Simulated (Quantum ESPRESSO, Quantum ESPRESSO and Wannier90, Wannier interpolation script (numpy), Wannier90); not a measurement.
## honeycomb As sheet capped with H on both sides: intrinsic spin Hall effect

Aim: the intrinsic spin Hall conductivity of honeycomb As sheet capped with H on both sides and its change with filling.

Main program and level: Quantum ESPRESSO and Wannier90; PBE, plane waves, spinors with spin–orbit coupling; Wannier interpolation.

### 1. Starting point

The cell holds 4 atoms: 2 As and 2 H. Cell: a = 4.361 Å, b = 4.361 Å, c = 16.150 Å, α = 90.0°, β = 90.0°, γ = 120.0°. own sheet built from covalent radii, 13 A of vacuum; start for a relaxation. Vacuum lies along c.

As a file:

```cif
data_structure
_symmetry_space_group_name_H-M 'P 1'
_symmetry_Int_Tables_number 1
_cell_length_a 4.3609
_cell_length_b 4.3609
_cell_length_c 16.1500
_cell_angle_alpha 90.000
_cell_angle_beta 90.000
_cell_angle_gamma 120.000
_cell_volume 265.99
loop_
_atom_site_label
_atom_site_type_symbol
_atom_site_fract_x
_atom_site_fract_y
_atom_site_fract_z
_atom_site_occupancy
As1 As 0.33333 0.66667 0.50464 1
As2 As 0.66667 0.33333 0.49536 1
H3 H 0.33333 0.66667 0.59752 1
H4 H 0.66667 0.33333 0.40248 1
```

 

### 2. Coarse relaxation

The built sheet is only a guess, so atoms and in-plane cell are relaxed first, cheaply: no spin–orbit coupling and a coarse mesh. The height of the cell is held.

File relax.in:

```
&control
  calculation = 'vc-relax', prefix = 'w', outdir = './tmp', pseudo_dir = './pseudo', forc_conv_thr = 2e-03, etot_conv_thr = 1e-5, nstep = 45
/
&system
  ibrav = 0, nat = 4, ntyp = 2
  ecutwfc = 76
  occupations = 'smearing', smearing = 'fd', degauss = 0.003675
/
&electrons
  conv_thr = 1e-09, mixing_beta = 0.4, electron_maxstep = 100
/
&ions
/
&cell
  cell_dofree = '2Dxy', press_conv_thr = 2.0
/
CELL_PARAMETERS angstrom
 4.3609310000 0.0000000000 0.0000000000
 -2.1804650000 3.7766770000 0.0000000000
 0.0000000000 0.0000000000 16.1500000000
ATOMIC_SPECIES
 As 1.0 As.upf
 H 1.0 H.upf
ATOMIC_POSITIONS crystal
 As 0.3333333300 0.6666666700 0.5046439600
 As 0.6666666700 0.3333333300 0.4953560400
 H 0.3333333300 0.6666666700 0.5975232200
 H 0.6666666700 0.3333333300 0.4024767800
K_POINTS automatic
 4 4 1 0 0 0
```

Command:

```
$ OMP_NUM_THREADS=1 mpirun -n 4 pw.x -nk 4 -in relax.in > relax.out
```

What it wrote:

```text
[excerpt: banner, timings and solver notes left out]
Program PWSCF v.7.5 starts
     bravais-lattice index     =            0
     lattice parameter (alat)  =       8.2410  a.u.
     unit-cell volume          =    1794.9741 (a.u.)^3
     number of atoms/cell      =            4
     number of atomic types    =            2
     number of electrons       =        32.00
     number of Kohn-Sham states=           20
[...]
Called by electrons:
     Called by c_bands:
     Called by *egterg:
     Called by h_psi:
                                        0.00s GPU  (     427 calls)
     General routines
     Parallel routines
=------------------------------------------------------------------------------=
   JOB DONE.
=------------------------------------------------------------------------------=
=------------------------------------------------------------------------------=
   JOB DONE.
=------------------------------------------------------------------------------=
[key lines of the parts left out:]
!    total energy              =    -426.55319146 Ry
the Fermi energy is    -1.0126 ev
convergence has been achieved in  11 iterations
```

Wall time 81 s (4 MPI ranks of Arm Neoverse V2, shared host).

Over 12 geometries the lattice constant goes from 4.361 to 4.511 Å and the thickness between the outer atoms from 3.15 to 3.05 Å; the total force ends at 0.014 eV/Å.

### 3. Relaxation

A finer mesh and a tighter force limit finish the relaxation; a new start also renews the basis for the changed cell.

File relax.in:

```
&control
  calculation = 'vc-relax', prefix = 'w', outdir = './tmp', pseudo_dir = './pseudo', forc_conv_thr = 4e-04, etot_conv_thr = 1e-5, nstep = 45
/
&system
  ibrav = 0, nat = 4, ntyp = 2
  ecutwfc = 76
  occupations = 'smearing', smearing = 'fd', degauss = 0.003675
/
&electrons
  conv_thr = 1e-09, mixing_beta = 0.4, electron_maxstep = 100
/
&ions
/
&cell
  cell_dofree = '2Dxy', press_conv_thr = 0.5
/
CELL_PARAMETERS angstrom
 4.5105676967 0.0000000000 0.0000000000
 -2.2552838483 3.9062662108 0.0000000000
 0.0000000000 0.0000000000 16.1500000000
ATOMIC_SPECIES
 As 1.0 As.upf
 H 1.0 H.upf
ATOMIC_POSITIONS crystal
 As 0.3333333333 0.6666666667 0.4996753529
 As 0.6666666667 0.3333333333 0.5003246471
 H 0.3333333333 0.6666666667 0.5944541038
 H 0.6666666667 0.3333333333 0.4055458962
K_POINTS automatic
 6 6 1 0 0 0
```

What it wrote:

```text
[excerpt: banner, timings and solver notes left out]
[banner, memory and clock lines left out]
     bravais-lattice index     =            0
     lattice parameter (alat)  =       8.5237  a.u.
     unit-cell volume          =    1920.2694 (a.u.)^3
     number of atoms/cell      =            4
     number of atomic types    =            2
     number of electrons       =        32.00
     number of Kohn-Sham states=           20
[...]
total   stress  (Ry/bohr**3)                   (kbar)     P=        0.68
   0.00001592  -0.00000000  -0.00000000            2.34       -0.00       -0.00
  -0.00000000   0.00001592  -0.00000000           -0.00        2.34       -0.00
  -0.00000000  -0.00000000  -0.00001804           -0.00       -0.00       -2.65
     XML data file, charge density, pseudopotentials, collected wavefunctions
                                        0.00s GPU  (     545 calls)
                                        0.00s GPU  (     545 calls)
[key lines of the parts left out:]
!    total energy              =    -426.55685560 Ry
the Fermi energy is    -0.7702 ev
convergence has been achieved in  11 iterations
```

The job ended after 85 s (4 MPI ranks; 5.7 min of CPU time).

Over 7 geometries the lattice constant goes from 4.511 to 4.574 Å and the thickness between the outer atoms from 3.05 to 3.06 Å; the total force ends at 7.0e-4 eV/Å.

### 4. The state with spin–orbit coupling

Without spin–orbit coupling the spin Hall conductivity of a non-magnetic crystal vanishes, so the run uses two-component states. It also sets the energy scale for the windows of the Wannier step.

File scf.in:

```
&control
  calculation = 'scf', prefix = 'w', outdir = './tmp', pseudo_dir = './pseudo'
/
&system
  ibrav = 0, nat = 4, ntyp = 2
  ecutwfc = 71
  occupations = 'smearing', smearing = 'fd', degauss = 0.003675
  nbnd = 43
  noncolin = .true., lspinorb = .true.
/
&electrons
  conv_thr = 1e-09, mixing_beta = 0.4, mixing_mode = 'plain', electron_maxstep = 100
/
CELL_PARAMETERS angstrom
 4.57359651 0.00000000 0.00000000
 -2.28679826 3.96085076 0.00000000
 0.00000000 0.00000000 16.15000000
ATOMIC_SPECIES
 As 1.0 As.upf
 H 1.0 H.upf
ATOMIC_POSITIONS crystal
 As 0.33333333 0.66666667 0.49980667
 As 0.66666667 0.33333333 0.50019333
 H 0.33333333 0.66666667 0.59465662
 H 0.66666667 0.33333333 0.40534338
K_POINTS automatic
 5 5 1 0 0 0
```

Command:

```
$ OMP_NUM_THREADS=1 mpirun -n 4 pw.x -nk 4 -in scf.in > scf.out
```

What it wrote:

```text
[excerpt: banner, timings and solver notes left out]
[banner, memory and clock lines left out]
     bravais-lattice index     =            0
     lattice parameter (alat)  =       8.6428  a.u.
     unit-cell volume          =    1974.3105 (a.u.)^3
     number of atoms/cell      =            4
     number of atomic types    =            2
     number of electrons       =        32.00
     number of Kohn-Sham states=           43
     kinetic-energy cutoff     =      71.0000  Ry
     charge density cutoff     =     284.0000  Ry
     scf convergence threshold =      1.0E-09
     mixing beta               =       0.4000
     number of iterations used =            8  plain     mixing
     Exchange-correlation= PBE
                           (   1   4   3   4   0   0   0)
     Non magnetic calculation with spin-orbit
     celldm(1)=   8.642845  celldm(2)=   0.000000  celldm(3)=   0.000000
     celldm(4)=   0.000000  celldm(5)=   0.000000  celldm(6)=   0.000000
     crystal axes: (cart. coord. in units of alat)
               a(1) = (   1.000000   0.000000   0.000000 )
               a(2) = (  -0.500000   0.866025   0.000000 )
               a(3) = (   0.000000   0.000000   3.531138 )
     reciprocal axes: (cart. coord. in units 2 pi/alat)
               b(1) = (  1.000000  0.577350 -0.000000 )
               b(2) = (  0.000000  1.154701  0.000000 )
               b(3) = (  0.000000 -0.000000  0.283195 )
     PseudoPot. # 1 for As read from file:
     ./pseudo/As.upf
     Pseudo is Norm-conserving + core correction, Zval = 15.0
     Generated using ONCVPSP code by D. R. Hamann
     PseudoPot. # 2 for H  read from file:
     ./pseudo/H.upf
     Pseudo is Norm-conserving, Zval =  1.0
     Generated using ONCVPSP code by D. R. Hamann
     atomic species   valence    mass     pseudopotential
     As               15.00     1.00000     As( 1.00)
     H                 1.00     1.00000     H ( 1.00)
     12 Sym. Ops., with inversion, found
   Cartesian axes
     site n.     atom                  positions (alat units)
         1        As     tau(   1) = (  -0.0000000   0.5773503   1.7648863  )
         2        As     tau(   2) = (   0.5000000   0.2886751   1.7662516  )
         3        H      tau(   3) = (  -0.0000000   0.5773503   2.0998145  )
         4        H      tau(   4) = (   0.5000000   0.2886751   1.4313234  )
     number of k points=     5  Fermi-Dirac smearing, width (Ry)=  0.0037
                       cart. coord. in units 2pi/alat
[... cut ...]
   -38.0032 -38.0032 -37.9749 -37.9749 -37.9612 -37.9612 -37.9558 -37.9558
   -37.2901 -37.2901 -37.2482 -37.2482 -37.2421 -37.2421 -37.2415 -37.2415
   -37.2283 -37.2283 -37.2221 -37.2221 -14.9590 -14.9590 -10.3498 -10.3498
    -6.3911  -6.3911  -4.9065  -4.9065  -4.6631  -4.6631  -4.6514  -4.6514
    -0.4500  -0.4500  -0.2825  -0.2825   0.7484   0.7484   1.9237   1.9237
     2.4744   2.4744   3.8217
          k = 0.0000 0.2309 0.0000 ( 19974 PWs)   bands (ev):
   -38.0014 -38.0014 -37.9785 -37.9785 -37.9595 -37.9595 -37.9559 -37.9559
   -37.2885 -37.2885 -37.2573 -37.2573 -37.2391 -37.2391 -37.2370 -37.2370
   -37.2262 -37.2262 -37.2224 -37.2224 -14.6932 -14.6932 -10.9702 -10.9702
    -6.6482  -6.6482  -5.1365  -5.1365  -4.9056  -4.9056  -3.8904  -3.8904
    -0.2998  -0.2998   0.5805   0.5805   0.9328   0.9328   2.2517   2.2517
     2.8158   2.8158   3.6248
          k = 0.0000 0.4619 0.0000 ( 19916 PWs)   bands (ev):
   -37.9967 -37.9967 -37.9849 -37.9849 -37.9578 -37.9578 -37.9555 -37.9555
   -37.2838 -37.2838 -37.2679 -37.2679 -37.2342 -37.2342 -37.2340 -37.2340
   -37.2249 -37.2249 -37.2215 -37.2215 -14.0140 -14.0140 -12.1645 -12.1645
    -6.4904  -6.4904  -5.5709  -5.5709  -5.3981  -5.3981  -3.4139  -3.4139
     1.0695   1.0695   1.3929   1.3929   2.4310   2.4310   2.6367   2.6367
     3.1843   3.1843   3.8930
          k = 0.2000 0.3464 0.0000 ( 19981 PWs)   bands (ev):
   -37.9982 -37.9982 -37.9839 -37.9839 -37.9585 -37.9585 -37.9559 -37.9559
   -37.2853 -37.2853 -37.2663 -37.2663 -37.2360 -37.2360 -37.2343 -37.2343
   -37.2248 -37.2248 -37.2226 -37.2226 -14.1963 -14.1963 -11.8771 -11.8771
    -6.5265  -6.5265  -5.8206  -5.8206  -5.2727  -5.2727  -2.7188  -2.7188
    -0.2283  -0.2283   1.2381   1.2381   2.3780   2.3780   2.8082   2.8082
     2.9833   2.9833   3.5170
          k = 0.2000 0.5774 0.0000 ( 19910 PWs)   bands (ev):
   -37.9937 -37.9937 -37.9882 -37.9882 -37.9580 -37.9580 -37.9553 -37.9553
   -37.2802 -37.2802 -37.2728 -37.2728 -37.2346 -37.2346 -37.2319 -37.2319
   -37.2242 -37.2242 -37.2220 -37.2220 -13.5668 -13.5668 -12.7291 -12.7291
    -6.3021  -6.3021  -6.0918  -6.0918  -5.7063  -5.7063  -2.0600  -2.0600
     0.3287   0.3287   1.8267   1.8267   2.2370   2.2370   2.8261   2.8261
     3.9647   3.9647   4.1391
     the Fermi energy is    -1.2186 ev
!    total energy              =    -426.44980546 Ry
     estimated scf accuracy    <          5.9E-11 Ry
     smearing contrib. (-TS)   =      -0.00000000 Ry
     internal energy E=F+TS    =    -426.44980546 Ry
     The total energy is F=E-TS. E is the sum of the following terms:
     one-electron contribution =   -1017.16465085 Ry
     hartree contribution      =     510.46269983 Ry
     xc contribution           =     -96.25735360 Ry
     ewald contribution        =     176.50949917 Ry
     convergence has been achieved in   9 iterations
     XML data file, charge density, pseudopotentials, collected wavefunctions
                                        0.00s GPU  (     102 calls)
                                        0.00s GPU  (     102 calls)
```

Wall time 52 s (4 MPI ranks).

Read from the output:

| Quantity | Value |
| --- | --- |
| Fermi energy | -1.219 eV |

The run, held to time reversal, converged; its Fermi energy lies at -1.22 eV on this program's zero.

### 5. Reference path

A path that lies mostly off the mesh serves as the test of the interpolation.

File bands.in:

```
&control
  calculation = 'bands', prefix = 'w', outdir = './tmp', pseudo_dir = './pseudo', verbosity = 'low'
/
&system
  ibrav = 0, nat = 4, ntyp = 2
  ecutwfc = 71
  occupations = 'smearing', smearing = 'fd', degauss = 0.003675
  nbnd = 43
  noncolin = .true., lspinorb = .true.
/
&electrons
  conv_thr = 1e-09, mixing_beta = 0.4, mixing_mode = 'plain', electron_maxstep = 100, diago_full_acc = .true.
/
CELL_PARAMETERS angstrom
 4.57359651 0.00000000 0.00000000
 -2.28679826 3.96085076 0.00000000
 0.00000000 0.00000000 16.15000000
ATOMIC_SPECIES
 As 1.0 As.upf
 H 1.0 H.upf
ATOMIC_POSITIONS crystal
 As 0.33333333 0.66666667 0.49980667
 As 0.66666667 0.33333333 0.50019333
 H 0.33333333 0.66666667 0.59465662
 H 0.66666667 0.33333333 0.40534338
K_POINTS crystal_b
4
 0.00000000 0.00000000 0.00000000 10
 0.50000000 0.00000000 0.00000000 10
 0.33333333 0.33333333 0.00000000 10
 0.00000000 0.00000000 0.00000000 10
```

Command:

```
$ OMP_NUM_THREADS=1 mpirun -n 4 pw.x -nk 4 -in bands.in > bands.out
```

What it wrote:

```text
[excerpt: banner, timings and solver notes left out]
[banner, memory and clock lines left out]
     bravais-lattice index     =            0
     lattice parameter (alat)  =       8.6428  a.u.
     unit-cell volume          =    1974.3105 (a.u.)^3
     number of atoms/cell      =            4
     number of atomic types    =            2
     number of electrons       =        32.00
     number of Kohn-Sham states=           43
     kinetic-energy cutoff     =      71.0000  Ry
     charge density cutoff     =     284.0000  Ry
     Exchange-correlation= PBE
[...]
2.5029   2.5029   3.8205
          k = 0.0000 0.0000 0.0000 ( 19995 PWs)   bands (ev):
   -38.0032 -38.0032 -37.9749 -37.9749 -37.9612 -37.9612 -37.9558 -37.9558
   -37.2901 -37.2901 -37.2482 -37.2482 -37.2421 -37.2421 -37.2415 -37.2415
   -37.2283 -37.2283 -37.2221 -37.2221 -14.9590 -14.9590 -10.3498 -10.3498
    -6.3910  -6.3910  -4.9065  -4.9065  -4.6631  -4.6631  -4.6514  -4.6514
    -0.4500  -0.4500  -0.2825  -0.2825   0.7485   0.7485   1.9237   1.9237
     2.4744   2.4744   3.8217
     XML data file, pseudopotentials, collected wavefunctions
                                        0.00s GPU  (     388 calls)
                                        0.00s GPU  (     388 calls)
```

Elapsed: 2.9 min, on 4 MPI ranks; 12 min of CPU time.

### 6. States on the Wannier mesh

This interface needs every point of a uniform mesh, without symmetry, and many empty states for the outer window.

File nscf.in:

```
&control
  calculation = 'nscf', prefix = 'w', outdir = './tmp', pseudo_dir = './pseudo', verbosity = 'low'
/
&system
  ibrav = 0, nat = 4, ntyp = 2
  ecutwfc = 71
  occupations = 'smearing', smearing = 'fd', degauss = 0.003675
  nbnd = 88
  noncolin = .true., lspinorb = .true.
  nosym = .true., noinv = .true.
/
&electrons
  conv_thr = 1e-09, mixing_beta = 0.4, mixing_mode = 'plain', electron_maxstep = 100, diago_full_acc = .true.
/
CELL_PARAMETERS angstrom
 4.57359651 0.00000000 0.00000000
 -2.28679826 3.96085076 0.00000000
 0.00000000 0.00000000 16.15000000
ATOMIC_SPECIES
 As 1.0 As.upf
 H 1.0 H.upf
ATOMIC_POSITIONS crystal
 As 0.33333333 0.66666667 0.49980667
 As 0.66666667 0.33333333 0.50019333
 H 0.33333333 0.66666667 0.59465662
 H 0.66666667 0.33333333 0.40534338
K_POINTS crystal
16
 0.0000000000 0.0000000000 0.0000000000 0.06250000
 0.0000000000 0.2500000000 0.0000000000 0.06250000
 0.0000000000 0.5000000000 0.0000000000 0.06250000
 ... (the rest of the uniform mesh)
```

Command:

```
$ OMP_NUM_THREADS=1 mpirun -n 4 pw.x -nk 4 -in nscf.in > nscf.out
```

What it wrote:

```text
[excerpt: banner, timings and solver notes left out]
[banner, memory and clock lines left out]
     bravais-lattice index     =            0
     lattice parameter (alat)  =       8.6428  a.u.
     unit-cell volume          =    1974.3105 (a.u.)^3
     number of atoms/cell      =            4
     number of atomic types    =            2
     number of electrons       =        32.00
     number of Kohn-Sham states=           88
     kinetic-energy cutoff     =      71.0000  Ry
     charge density cutoff     =     284.0000  Ry
[...]
5.5015   5.5015   5.6557   5.6557   5.9439   5.9439   6.2504   6.2504
     6.4354   6.4354   6.8756   6.8756   7.0805   7.0805   7.4425   7.4425
     7.7498   7.7498   8.3150   8.3150   8.7299   8.7299   8.9005   8.9005
     9.1591   9.1591   9.8225   9.8225   9.9905   9.9905  10.4697  10.4697
    10.6363  10.6363  11.0152  11.0152  11.7113  11.7113  12.2424  12.2424
     the Fermi energy is    -1.1989 ev
     (compare with:    -1.2186 eV, computed in scf)
     XML data file, pseudopotentials, collected wavefunctions
                                        0.00s GPU  (     305 calls)
                                        0.00s GPU  (     305 calls)
```

It took 5.2 min on 4 MPI ranks.

### 7. Overlaps, projections and spin matrices

Overlaps between neighbouring points give spreads and the position operator; the spin matrices serve the spin current.

File pw2wan.in:

```
&inputpp
  outdir = './tmp', prefix = 'w', seedname = 'w'
  write_mmn = .true., write_amn = .true., write_spn = .true., spn_formatted = .true.
/
```

Command:

```
$ OMP_NUM_THREADS=1 mpirun -n 4 pw2wannier90.x -in pw2wan.in > pw2wannier90.out
```

What it wrote:

```text
[excerpt: banner, timings and solver notes left out]
[banner, memory and clock lines left out]
     Reading nscf_save data
     ./tmp/w.save/
     IMPORTANT: XC functional enforced from input :
     Exchange-correlation= PBE
                           (   1   4   3   4   0   0   0)
     Any further DFT definition will be discarded
     Please, verify this is what you really want
     Reading collected, re-writing distributed wavefunctions
      Spin CASE ( non-collinear )
  Wannier mode is: standalone
  -----------------
  *** Reading nnkp
  -----------------
[...]
-0.000005    0.577353    1.764898  1  1  1    1.000000
[... cut ...]
  *** Compute  A projections
  Number of local k points =       16
  AMN calculated
  ---------------
  *** Compute  M
  ---------------
  Number of local k points =       16
  MMN calculated
  ------------------
  *** Compute  Spin
  ------------------
  Number of local k points =       16
  SPIN calculated
  *** Orbital terms are not computed
  *** SHC terms are not computed
  ----------------
  *** Write bands
  ----------------
  *** Plot info is not printed
  *** Parity info is not printed
  ------------
  *** Stop pp
  ------------
     Internal routines:
     Internal routines:
```

Elapsed: 32 s, on 4 MPI ranks.

[end of part 1 of 3]

[Logs and program files are shortened in this print: banners, set-up blocks, solver, clock and traceback lines can be left out without a mark of their own.]

[Logs are printed without paths, hosts, clocks, repeated set-up lines and the standing remarks that a program may print on its own settings, such as how far it seeks lower states.]

[Hosts, paths, dates, database ids (printed as entryN), source tags and the programs' standing remarks are cut or masked in the printed files.]

[Where a cell is said to come from a database of computed structures, the database is the Materials Project.]

[Lattice constants of own cells that a recipe calls measured were typed without a cited source.]
